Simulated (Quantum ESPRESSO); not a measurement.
# CO2 (invented, CdI2 type): band edges, effective masses and transport

Wanted: the gap, valleys, effective masses and constant-relaxation-time transport of CO2 (invented, CdI2 type).

Method: DFT PBEsol, scalar-relativistic, plane waves, GBRV ultrasoft pseudopotentials, in Quantum ESPRESSO 7.5.

## 1. The starting structure

It takes space group P-3m1 (No. 164, trigonal). The conventional cell has a = 2.263 Å, b = 2.263 Å, c = 4.748 Å, α = 90.00°, β = 90.00°, γ = 120.00°. C has 6 O at 1.60 Å nearest. Nearest to O lie 3 C at 1.60 Å. Farther neighbours and most contacts between anions are not listed.

Coordinates:

```cif
data_structure
_symmetry_space_group_name_H-M 'P 1'
_symmetry_Int_Tables_number 1
_cell_length_a 2.2627
_cell_length_b 2.2627
_cell_length_c 4.7475
_cell_angle_alpha 90.000
_cell_angle_beta 90.000
_cell_angle_gamma 120.000
_cell_volume 21.05
loop_
_atom_site_label
_atom_site_type_symbol
_atom_site_fract_x
_atom_site_fract_y
_atom_site_fract_z
_atom_site_occupancy
C1 C 0.00000 0.00000 0.00000 1
O2 O 0.33333 0.66667 0.19458 1
O3 O 0.66667 0.33333 0.80542 1
```

## 2. A first look on a coarse mesh

A coarse mesh with broad smearing shows cheaply whether there is a gap and how far the cell is from rest. The later settings follow from it.

The input, probe.in:

```
&CONTROL
  calculation = 'scf'
  prefix      = 'x'
  outdir      = './tmp'
  pseudo_dir  = './pseudo'
  tprnfor     = .true.
  tstress     = .true.
  verbosity   = 'high'
/
&SYSTEM
  ibrav       = 0
  nat         = 3
  ntyp        = 2
  ecutwfc     = 45.0
  ecutrho     = 270.0
  occupations = 'smearing'
  smearing    = 'gaussian'
  degauss     = 0.01
/
&ELECTRONS
  conv_thr         = 1.0d-07
  mixing_beta      = 0.7
  electron_maxstep = 100
/
ATOMIC_SPECIES
 C      12.0110  C.upf
 O      15.9990  O.upf
CELL_PARAMETERS angstrom
     2.262739861    0.000000000    0.000000000
    -1.131369930    1.959590201    0.000000000
     0.000000000    0.000000000    4.747520000
ATOMIC_POSITIONS crystal
 C      0.000000000   0.000000000   0.000000000
 O      0.333333333   0.666666667   0.194577000
 O      0.666666667   0.333333333   0.805423000
K_POINTS automatic
 9 9 4 0 0 0
```

Started as:

```
OMP_NUM_THREADS=1 mpirun -n 4 pw.x -nk 4 -in probe.in > probe.out
```

The log of the run:

```text
Program PWSCF v.7.5

     This program is part of the open-source Quantum ESPRESSO suite
     for quantum simulation of materials; please cite
         "P. Giannozzi et al., J. Phys.:Condens. Matter 21 395502 (2009);
         "P. Giannozzi et al., J. Phys.:Condens. Matter 29 465901 (2017);
         "P. Giannozzi et al., J. Chem. Phys. 152 154105 (2020);
     in publications or presentations arising from this work. More details at

     Message from routine setup:
     using ibrav=0 with symmetry is DISCOURAGED, use correct ibrav instead

     G-vector sticks info
     --------------------
     sticks:   dense  smooth     PW     G-vecs:    dense   smooth      PW
     Sum         349     223     73                10691     5733    1115

     Using Slab Decomposition

     bravais-lattice index     =            0
     lattice parameter (alat)  =       4.2760  a.u.
     unit-cell volume          =     142.0572 (a.u.)^3
     number of atoms/cell      =            3
     number of atomic types    =            2
     number of electrons       =        16.00
     number of Kohn-Sham states=           12
     kinetic-energy cutoff     =      45.0000  Ry
     charge density cutoff     =     270.0000  Ry
     scf convergence threshold =      1.0E-07
     mixing beta               =       0.7000
     number of iterations used =            8  plain     mixing
     Exchange-correlation= SLA  PW   PSX  PSC
                           (   1   4  10   8   0   0   0)

     celldm(1)=   4.275959  celldm(2)=   0.000000  celldm(3)=   0.000000
     celldm(4)=   0.000000  celldm(5)=   0.000000  celldm(6)=   0.000000

     crystal axes: (cart. coord. in units of alat)
               a(1) = (   1.000000   0.000000   0.000000 )
               a(2) = (  -0.500000   0.866025   0.000000 )
               a(3) = (   0.000000   0.000000   2.098129 )

     reciprocal axes: (cart. coord. in units 2 pi/alat)
               b(1) = (  1.000000  0.577350 -0.000000 )
               b(2) = (  0.000000  1.154701  0.000000 )
               b(3) = (  0.000000 -0.000000  0.476615 )

     PseudoPot. # 1 for C  read from file:
     ./pseudo/C.upf
     Pseudo is Ultrasoft + core correction, Zval =  4.0
     Using radial grid of  721 points,  4 beta functions with:
                l(1) =   0
                l(2) =   0
                l(3) =   1
                l(4) =   1
     Q(r) pseudized with  8 coefficients,  rinner =    1.100   1.100   1.100

     PseudoPot. # 2 for O  read from file:
     ./pseudo/O.upf
     Pseudo is Ultrasoft + core correction, Zval =  6.0
     Using radial grid of  737 points,  5 beta functions with:
                l(1) =   0
                l(2) =   0
                l(3) =   1
                l(4) =   1
                l(5) =   2
     Q(r) pseudized with  8 coefficients,  rinner =    0.900   0.900   0.900
                                                       0.900   0.900

     atomic species   valence    mass     pseudopotential
     C                 4.00    12.01100     C ( 1.00)
     O                 6.00    15.99900     O ( 1.00)

     12 Sym. Ops., with inversion, found

                                    s                        frac. trans.

      isym =  1     identity

 cryst.   s( 1) = (     1          0          0      )
                  (     0          1          0      )
                  (     0          0          1      )

 cart.    s( 1) = (  1.0000000 -0.0000000  0.0000000 )
                  (  0.0000000  1.0000000  0.0000000 )
                  (  0.0000000  0.0000000  1.0000000 )

      isym =  2     180 deg rotation - cart. axis [1,0,0]

 cryst.   s( 2) = (     1          0          0      )
                  (    -1         -1          0      )
                  (     0          0         -1      )

 cart.    s( 2) = (  1.0000000 -0.0000000  0.0000000 )
                  (  0.0000000 -1.0000000  0.0000000 )
                  (  0.0000000  0.0000000 -1.0000000 )

      isym =  3     120 deg rotation - cryst. axis [0,0,1]

 cryst.   s( 3) = (     0          1          0      )
                  (    -1         -1          0      )
                  (     0          0          1      )

 cart.    s( 3) = ( -0.5000000 -0.8660254  0.0000000 )
                  (  0.8660254 -0.5000000  0.0000000 )
                  (  0.0000000  0.0000000  1.0000000 )

      isym =  4     120 deg rotation - cryst. axis [0,0,-1]

 cryst.   s( 4) = (    -1         -1          0      )
                  (     1          0          0      )
                  (     0          0          1      )

 cart.    s( 4) = ( -0.5000000  0.8660254  0.0000000 )
                  ( -0.8660254 -0.5000000  0.0000000 )
                  (  0.0000000  0.0000000  1.0000000 )

      isym =  5     180 deg rotation - cryst. axis [0,1,0]

 cryst.   s( 5) = (    -1         -1          0      )
[...]
cart.    s( 5) = ( -0.5000000 -0.8660254  0.0000000 )
[...]
isym =  6     180 deg rotation - cryst. axis [1,1,0]

 cryst.   s( 6) = (     0          1          0      )
[...]
cart.    s( 6) = ( -0.5000000  0.8660254  0.0000000 )
[...]
isym =  7     inversion

 cryst.   s( 7) = (    -1          0          0      )
[...]
cart.    s( 7) = ( -1.0000000  0.0000000  0.0000000 )
[...]
isym =  8     inv. 180 deg rotation - cart. axis [1,0,0]

 cryst.   s( 8) = (    -1          0          0      )
[...]
cart.    s( 8) = ( -1.0000000  0.0000000  0.0000000 )
[...]
isym =  9     inv. 120 deg rotation - cryst. axis [0,0,1]

 cryst.   s( 9) = (     0         -1          0      )
[...]
cart.    s( 9) = (  0.5000000  0.8660254  0.0000000 )
[...]
isym = 10     inv. 120 deg rotation - cryst. axis [0,0,-1]

 cryst.   s(10) = (     1          1          0      )
[...]
cart.    s(10) = (  0.5000000 -0.8660254  0.0000000 )
[...]
isym = 11     inv. 180 deg rotation - cryst. axis [0,1,0]

 cryst.   s(11) = (     1          1          0      )
                  (     0         -1          0      )
                  (     0          0          1      )

 cart.    s(11) = (  0.5000000  0.8660254  0.0000000 )
                  (  0.8660254 -0.5000000  0.0000000 )
                  (  0.0000000  0.0000000  1.0000000 )

      isym = 12     inv. 180 deg rotation - cryst. axis [1,1,0]

 cryst.   s(12) = (     0         -1          0      )
[...]
k = 0.1111 0.5774 0.1192 (   723 PWs)   bands (ev):

[...]
k = 0.1111 0.5774-0.2383 (   712 PWs)   bands (ev):

[...]
k = 0.2222 0.3849 0.0000 (   731 PWs)   bands (ev):

[...]
k = 0.2222 0.3849 0.1192 (   717 PWs)   bands (ev):

[...]
k = 0.2222 0.3849-0.2383 (   714 PWs)   bands (ev):

[...]
k = 0.2222 0.5132 0.0000 (   714 PWs)   bands (ev):

[...]
k = 0.2222 0.5132 0.1192 (   718 PWs)   bands (ev):

[...]
k = 0.2222 0.5132-0.2383 (   720 PWs)   bands (ev):

[...]
k = 0.3333 0.5774 0.0000 (   720 PWs)   bands (ev):

[...]
k = 0.3333 0.5774 0.1192 (   720 PWs)   bands (ev):

[...]
k = 0.3333 0.5774-0.2383 (   714 PWs)   bands (ev):

[...]
occupation numbers
[...]
k = 0.0000 0.1283-0.1192 (   733 PWs)   bands (ev):

[...]
occupation numbers
[...]
k = 0.0000 0.2566-0.1192 (   732 PWs)   bands (ev):

[...]
occupation numbers
[...]
k = 0.0000 0.3849-0.1192 (   723 PWs)   bands (ev):

[...]
occupation numbers
[...]
k = 0.0000 0.5132-0.1192 (   717 PWs)   bands (ev):

   -13.6063 -11.0556  -4.7003  -2.4852   1.7700   2.8272   5.8468   6.4771
    11.7723  15.6551  16.6296  17.3146

     occupation numbers
     1.0000   1.0000   1.0000   1.0000   1.0000   1.0000   1.0000   1.0000
     0.0000   0.0000   0.0000   0.0000

          k =-0.1111 0.3208-0.1192 (   729 PWs)   bands (ev):

   -16.1372 -11.4932  -1.5374  -0.1808   1.2432   3.5554   5.6395   6.1747
    13.3557  15.5397  16.7168  17.1830

     occupation numbers
     1.0000   1.0000   1.0000   1.0000   1.0000   1.0000   1.0000   1.0000
     0.0000   0.0000   0.0000   0.0000

          k =-0.1111 0.4491-0.1192 (   720 PWs)   bands (ev):

   -14.3062 -10.8091  -4.0977  -1.6397   1.1086   2.5329   5.5169   6.2461
    12.6696  16.1764  16.5346  17.4322

     occupation numbers
     1.0000   1.0000   1.0000   1.0000   1.0000   1.0000   1.0000   1.0000
     0.0000   0.0000   0.0000   0.0000

          k =-0.2222 0.5132-0.1192 (   718 PWs)   bands (ev):

   -12.7590 -10.7743  -4.7313  -2.1152  -0.2228   1.4478   4.9714   6.1230
    13.4031  16.2596  17.4612  17.5330

     occupation numbers
     1.0000   1.0000   1.0000   1.0000   1.0000   1.0000   1.0000   1.0000
     0.0000   0.0000   0.0000   0.0000

     the Fermi energy is     9.5200 ev

!    total energy              =     -75.56427781 Ry
     estimated scf accuracy    <       0.00000005 Ry
     smearing contrib. (-TS)   =      -0.00000000 Ry
     internal energy E=F+TS    =     -75.56427781 Ry

     The total energy is F=E-TS. E is the sum of the following terms:
     one-electron contribution =     -30.86949765 Ry
     hartree contribution      =      25.82508891 Ry
     xc contribution           =     -17.94466805 Ry
     ewald contribution        =     -52.57520103 Ry

     convergence has been achieved in   7 iterations

     Forces acting on atoms (cartesian axes, Ry/au):

     atom    1 type  1   force =     0.00000000    0.00000000    0.00000000
     atom    2 type  2   force =     0.00000000   -0.00000000   -0.07268717
     atom    3 type  2   force =    -0.00000000   -0.00000000    0.07268717
     The non-local contrib.  to forces
     atom    1 type  1   force =     0.00000000    0.00000000    0.00000000
     atom    2 type  2   force =     0.00000000   -0.00000000   -1.73198691
     atom    3 type  2   force =     0.00000000   -0.00000000    1.73198691
     The ionic contribution  to forces
     atom    1 type  1   force =     0.00000000    0.00000000    0.00000000
     atom    2 type  2   force =     0.00000001   -0.00000000   15.29219395
     atom    3 type  2   force =    -0.00000001    0.00000000  -15.29219395
     The local contribution  to forces
     atom    1 type  1   force =     0.00000000    0.00000000    0.00000000
     atom    2 type  2   force =     0.00000007   -0.00000004  -13.64228067
     atom    3 type  2   force =    -0.00000007    0.00000004   13.64228067
     The core correction contribution to forces
     atom    1 type  1   force =    -0.00000000   -0.00000000   -0.00000000
     atom    2 type  2   force =     0.00000000   -0.00000000    0.00847805
     atom    3 type  2   force =    -0.00000000    0.00000000   -0.00847805
     The Hubbard contrib.    to forces
     atom    1 type  1   force =     0.00000000    0.00000000    0.00000000
     atom    2 type  2   force =     0.00000000    0.00000000    0.00000000
     atom    3 type  2   force =     0.00000000    0.00000000    0.00000000
     The SCF correction term to forces
     atom    1 type  1   force =    -0.00000000   -0.00000000   -0.00000000
     atom    2 type  2   force =    -0.00000000    0.00000000    0.00090841
     atom    3 type  2   force =     0.00000000   -0.00000000   -0.00090841

     Total force =     0.102795     Total SCF correction =     0.001285

     Computing stress (Cartesian axis) and pressure

          total   stress  (Ry/bohr**3)                   (kbar)     P=      143.72
   0.00229807  -0.00000000  -0.00000000          338.06       -0.00       -0.00
  -0.00000000   0.00229807  -0.00000000           -0.00      338.06       -0.00
   0.00000000   0.00000000  -0.00166508            0.00        0.00     -244.94

     kinetic stress (kbar)  24700.25     -0.00      0.00
                               -0.00  24700.25      0.00
                                0.00      0.00  25379.36

     local   stress (kbar) -38613.16     -0.00     -0.00
                               -0.00 -38613.16      0.00
                               -0.00      0.00  36989.14

     nonloc. stress (kbar)   3653.65     -0.00      0.00
                               -0.00   3653.65      0.00
                                0.00      0.00   3617.97

     hartree stress (kbar)  19348.63      0.00      0.00
                                0.00  19348.63      0.00
                                0.00      0.00 -11954.49

     exc-cor stress (kbar)  -5076.59      0.00      0.00
                                0.00  -5076.59      0.00
                                0.00      0.00  -5093.79

     corecor stress (kbar)   -695.39      0.00     -0.00
                                0.00   -695.39      0.00
                               -0.00      0.00   -698.39

     ewald   stress (kbar)  -2979.34     -0.00      0.00
                               -0.00  -2979.34     -0.00
                                0.00     -0.00 -48484.74

     hubbard stress (kbar)      0.00      0.00      0.00
                                0.00      0.00      0.00
                                0.00      0.00      0.00

     DFT-D   stress (kbar)      0.00      0.00      0.00
[...]
XDM     stress (kbar)      0.00      0.00      0.00
[...]
dft-nl  stress (kbar)      0.00      0.00      0.00
                                0.00      0.00      0.00
                                0.00      0.00      0.00

     TS-vdW  stress (kbar)      0.00      0.00      0.00
                                0.00      0.00      0.00
                                0.00      0.00      0.00

     MDB     stress (kbar)      0.00      0.00      0.00
                                0.00      0.00      0.00
                                0.00      0.00      0.00

     3D-RISM stress (kbar)      0.00      0.00      0.00
                                0.00      0.00      0.00
                                0.00      0.00      0.00

     Writing all to output data dir ./tmp/x.save/ :
     XML data file, charge density, pseudopotentials, collected wavefunctions

   JOB DONE.
```

It took 1.9 s on 4 MPI ranks of Arm Neoverse V2, shared host; peak memory 0.08 GiB; 6.1 s of CPU time.

A gap read on the k-mesh alone can miss the band edges.

This step gave:

| Item | Value |
| --- | --- |
| free energy | -1028.1044 eV |
| energy per atom | -342.7015 eV |
| volume per atom | 7.017 Å³ |
| pressure | 14.37 GPa |
| gap on the ground-state mesh | 4.611 eV |

Force by atom:

```
atom  x (eV/Å)  y (eV/Å)  z (eV/Å)  size
  C1      0.00      0.00      0.00  0.00
  O2      0.00      0.00     -1.87  1.87
  O3      0.00      0.00      1.87  1.87
```

The cell starts compressed (14.4 GPa), and the mesh shows a gap of 4.61 eV.

[end of part 1 of 6]

[Launcher and loader lines and one remark on files are left out of these logs.]

[Logs are printed without paths, hosts, clocks, repeated set-up lines and the standing remarks that a program may print on its own settings, such as how far it seeks lower states.]

[Hosts, paths, dates, database ids (printed as entryN), source tags and the programs' standing remarks are cut or masked in the printed files.]
